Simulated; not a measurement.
# Simulated STM of H-type TaOSe, 2 layers, 3R stacking, part 3 of 3

Aim: Tersoff-Hamann images and vacuum spectra of H-type TaOSe, 2 layers, 3R stacking.

Plane-wave DFT, LDA, built-in PAW (the session's first sound run).

So far. Step 2 (Relaxation): The lattice constant a goes from 3.247 to 3.155 Å. Step 3 (Images and spectra): Over the biases and setpoints the corrugation runs from 0.049 to 0.36 Å.

### 4. The same run with other settings

Level of this step: plane-wave DFT, LDA, built-in PAW; Tersoff-Hamann images.

A run with a changed input: it repeats the earlier run that gave the images with kpoints.mp_grid.grid from [24, 24, 1] to [5, 5, 1]; its output block differs too.

File input.yaml:

```yaml
crystal:
  lattice:
    - [3.1548656152, 0.0, 0.0]
    - [-1.5774328076, 2.7321937683, 0.0]
    - [0.0, 0.0, 25.4365770565]
  atoms:
    - { symbol: Se, position: [0.3333333333, 0.6666666667, 0.3341644586], spin: 0.02 }
    - { symbol: Ta, position: [0.0, 0.0, 0.4046046721], spin: 0.11 }
    - { symbol: O, position: [0.3333333333, 0.6666666667, 0.4440048509], spin: 0.05 }
    - { symbol: Se, position: [0.6666666667, 0.3333333333, 0.5560195412], spin: 0.02 }
    - { symbol: Ta, position: [0.3333333333, 0.6666666667, 0.6266233574], spin: 0.11 }
    - { symbol: O, position: [0.6666666667, 0.3333333333, 0.6658355414], spin: 0.05 }
magnetization:
  spin_polarized: true
kpoints:
  mp_grid: { grid: [5, 5, 1] }
hamiltonian:
  xc: lda
scf:
  occupations: { method: fermi_dirac, width: 0.05 }
  convergence: { dr2_threshold: 1.0e-09 }
  n_extra_bands: 13
efield:
  axis: 3
  dipole_correction: true
  ramp_position: 0.97
  ramp_width: 0.06
output:
  band_densities: [{ e_range: [-2.0, 0] }, { e_range: [0, 2.0] }]
  write_potential: true
  write_density: true
  volumetric_format: npy
```

Launch:

```
$ dft run input.yaml --threads 4 --pin off --max-ram 6144MiB --backend cpu --events-out ev --progress --plain --runs-dir out
```

Numbers of over 12 decimals in the logs are rounded to 6 here.

The program printed:

```text
[...]
Crystal: 6 atoms, lattice volume = 219.256 Å³
Basis set: ecut = 420 eV, 4249 PW (Γ)
Bands: 48, of which v1, the nominal top of the filled ones, is band 35 counted from 1 (34 counted from 0)
Symmetry: 6 space group operations
k-points: 5 of 25 (time reversal used)
[...]
Starting moments: Σ|m| = 0.36 μB on 6 of 6 sites
[...]
SCF iter   1: F=—  HF=-31240.737111 eV  |F-HF|=—  |Δ(HF+E_count)|=         —  Δρ=1.95e-2 (↑1.81e-2 ↓1.95e-2)  dr2=4.20e0  dr2_m=4.83e-3  M=0.111 μB ∫|m|=0.113 μB  β_m=0.43  ethr=3.10e-3  p=0.000 e·Å  D=1.49e-6 V/Å  ΔV_dip=-0.00 eV  dr2_dipole=7.37e-2  V_vac-E_F(+/−)=6.22/6.22 eV  ⟨swp⟩=9.0  Hψ=2238  notcnv=0  defer=2
[...]
SCF iter  27: F=-31246.185405 eV  HF=-31246.185405 eV  |F-HF|=3.64e-11  |Δ(HF+E_count)|=  1.46e-11  Δρ=5.31e-9 (↑2.75e-9 ↓5.31e-9)  dr2=1.90e-12  dr2_m=9.16e-15  M=0.053 μB ∫|m|=0.520 μB  ethr=1.00e-12  p=-0.016 e·Å  D=-1.28e-2 V/Å  ΔV_dip=0.33 eV  dr2_dipole=6.75e-13  V_vac-E_F(+/−)=5.72/5.39 eV  ⟨swp⟩=1.1  Hψ=1020  notcnv=0
SCF 1 converged in 27 iterations: F = -31246.185405 eV  dr2 = 1.90e-12
[...]
SCF converged after 27 iterations
an eigenvalue changed by more than its tolerance at an iteration that met the thresholds in force, so the SCF went on 1 time: the last check found none over its tolerance
Magnetization: 0.0525 μB (35.0263 up, 34.9737 down)
Absolute magnetization: 0.5189 μB (∫|ρ↑−ρ↓|, with the PAW one-centre terms)
[...]
Per-site moments (μB) at R_I (Å): [(-0.013001, 1.053945), (-0.067679, 0.857578), (-0.024482, 0.857578), (0.015688, 1.055150), (0.082446, 0.856629), (0.031372, 0.856629)]
Free energy (F): -31246.185405 eV
[...]
Internal energy: -31246.143229 eV  (E = F + TS)
E sigma→0 (E₀):  -31246.164317 eV
Entropy (-TS):   -0.042177 eV (-7.029 meV/atom)
Fermi energy:    2.293588 eV
Dipole field:    D = -0.012842 V/Å  (p = -0.015560 e·Å, saw-weighted, corrected)
Work function:   Φ+ = 5.7198 eV   Φ− = 5.3932 eV
[...]
--- Band table (eV; the first three rows and the last of 10) ---
  k-point 0 ↑: bands = [... 31 lower, 1.7213, 1.7814, 1.7814, 3.4361, 3.8639, 5.6950, 6.0303, 6.0303, ... 9 higher]
  k-point 1 ↑: bands = [... 31 lower, 0.2563, 1.3092, 1.3692, 2.7337, 2.8577, 5.0712, 5.1502, 5.7616, ... 9 higher]
  k-point 2 ↑: bands = [... 31 lower, 0.2738, 1.1384, 1.1806, 1.9071, 2.0532, 5.0147, 5.2433, 6.0010, ... 9 higher]
  k-point 4 ↓: bands = [... 31 lower, -0.7239, 0.1825, 0.3200, 2.2361, 2.4121, 4.7608, 4.9734, 6.0738, ... 9 higher]
--- Band densities, each state counted as filled ---
  window                                       electrons  max residual (eV)  cut levels
  e_range: [-2, 0]                   2.560000 + 2.560000             3.6e-6           0
  e_range: [0, 2]                    1.040000 + 1.040000             2.8e-4           0
```

The job ended after 15 s (4 threads of Arm Neoverse N1, shared host; peak memory 0.63 GiB).

| quantity | this run | earlier run | difference |
| --- | --- | --- | --- |
| work function, upper face (eV) | 5.720 | 5.702 | 0.018 |
| work function, lower face (eV) | 5.393 | 5.397 | -0.0036 |
| dipole along the normal (e·Å) | -0.01556 | -0.01452 | -0.0010 |
| total moment (μB) | 0.05255 | 0.8291 | -0.78 |
| decay constant at -2 V (Å⁻¹) | 1.613 | 1.572 | 0.041 |
| corrugation at -2 V, setpoint from 2.5 Å (Å) | 0.3001 | 0.2506 | 0.049 |
| corrugation at -2 V, setpoint from 2.5 Å, polarised tip (Å) | 0.2948 | 0.2197 | 0.075 |
| decay constant at +2 V (Å⁻¹) | 1.080 | 1.110 | -0.030 |
| corrugation at +2 V, setpoint from 2.5 Å (Å) | 0.2191 | 0.2660 | -0.047 |

What moves beyond 0.01 in its unit (for the dipole 0.5 % and 5e-5 e·Å, for corrugations under 0.1 Å a tenth of their size): total moment (-0.777 μB), dipole along the normal (-0.00104 e·Å), corrugation at -2 V, setpoint from 2.5 Å, polarised tip (+0.0751 Å), corrugation at -2 V, setpoint from 2.5 Å (+0.0495 Å) and corrugation at +2 V, setpoint from 2.5 Å (-0.0468 Å), among others.

The change shows in the results, which are not taken further.

### 5. Varying the input

An input spoilt on purpose, to show how the run answers: it repeats the earlier run that gave the images with scf.convergence.dr2_threshold from 1e-09 to -1e-06, and scf.max_iter set to 75; its output block differs too.

input.yaml: that of step 4 with these lines changed.

```diff
@@ -15,3 +15,3 @@
 kpoints:
-  mp_grid: { grid: [5, 5, 1] }
+  mp_grid: { grid: [24, 24, 1] }
 hamiltonian:
@@ -20,4 +20,5 @@
   occupations: { method: fermi_dirac, width: 0.05 }
-  convergence: { dr2_threshold: 1.0e-09 }
+  convergence: { dr2_threshold: -1.0e-06 }
   n_extra_bands: 13
+  max_iter: 75
 efield:
```

The program printed:

```text
Error: invalid value for `scf.convergence.dr2_threshold`: must be finite and > 0; got -0.000001 eV
```

Elapsed: 0.03 s, on 4 threads; peak memory 0.036 GiB.

The program refused the input before any cycle.

The program's message: “Error: invalid value for `scf.convergence.dr2_threshold`: must be finite and > 0; got -0.000001 eV”

The fault put into the input: a threshold that can't be met.

### 6. Summary of results

```yaml
work_function: 5.70 eV
filled_states_sample_bias_minus_0p8_v_setpoint_the_mean_density_at_2p5_a: corrugation 0.10 Å, highest over O
filled_states_sample_bias_minus_0p8_v_setpoint_the_mean_density_at_4_a: corrugation 0.10 Å, highest 1.8 Å off the nearest upper atom (O)
filled_states_sample_bias_minus_2_v_setpoint_the_mean_density_at_2p5_a: corrugation 0.25 Å, highest over O
filled_states_sample_bias_minus_2_v_setpoint_the_mean_density_at_4_a: corrugation 0.071 Å, highest 1.8 Å off the nearest upper atom (O)
filled_states_sample_bias_minus_3_v_setpoint_the_mean_density_at_2p5_a: corrugation 0.36 Å, highest over O
filled_states_sample_bias_minus_3_v_setpoint_the_mean_density_at_4_a: corrugation 0.11 Å, highest over O
empty_states_sample_bias_plus_0p8_v_setpoint_the_mean_density_at_2p5_a: corrugation 0.27 Å, highest over O
empty_states_sample_bias_plus_0p8_v_setpoint_the_mean_density_at_4_a: corrugation 0.077 Å, highest over O
empty_states_sample_bias_plus_2_v_setpoint_the_mean_density_at_2p5_a: corrugation 0.27 Å, highest over O
empty_states_sample_bias_plus_2_v_setpoint_the_mean_density_at_4_a: corrugation 0.049 Å, highest over O
empty_states_sample_bias_plus_3_v_setpoint_the_mean_density_at_2p5_a: corrugation 0.31 Å, highest over Ta
empty_states_sample_bias_plus_3_v_setpoint_the_mean_density_at_4_a: corrugation 0.17 Å, highest over Ta
```

**Reading.** The bright spots lie over O or, by bias and height, over a site between the upper atoms in the filled states and over O or, by bias and height, over Ta in the empty states, with corrugations from 0.049 to 0.36 Å. Between 3 and 5 Å the density falls as exp(−2κz) with κ from 1.11 to 1.57 Å⁻¹, so the current drops by a factor of 9.2 to 23 per ångström. A spin-polarised tip changes the corrugation; over all biases run the largest change is from 0.27 to 0.31 Å. The Tersoff-Hamann model takes an s-wave tip and leaves out forces between tip and sample. Images nearer than 3 Å are at the edge of what it can describe. The magnetic order is the one reached from the typed start; other orders were not compared. Spin-orbit coupling is left out, which matters for the bands of elements this heavy.

[Logs are printed without paths, hosts, clocks, repeated set-up lines and the standing remarks that a program may print on its own settings, such as how far it seeks lower states.]

[Hosts, paths, dates, database ids (printed as entryN), source tags and the programs' standing remarks are cut or masked in the printed files.]
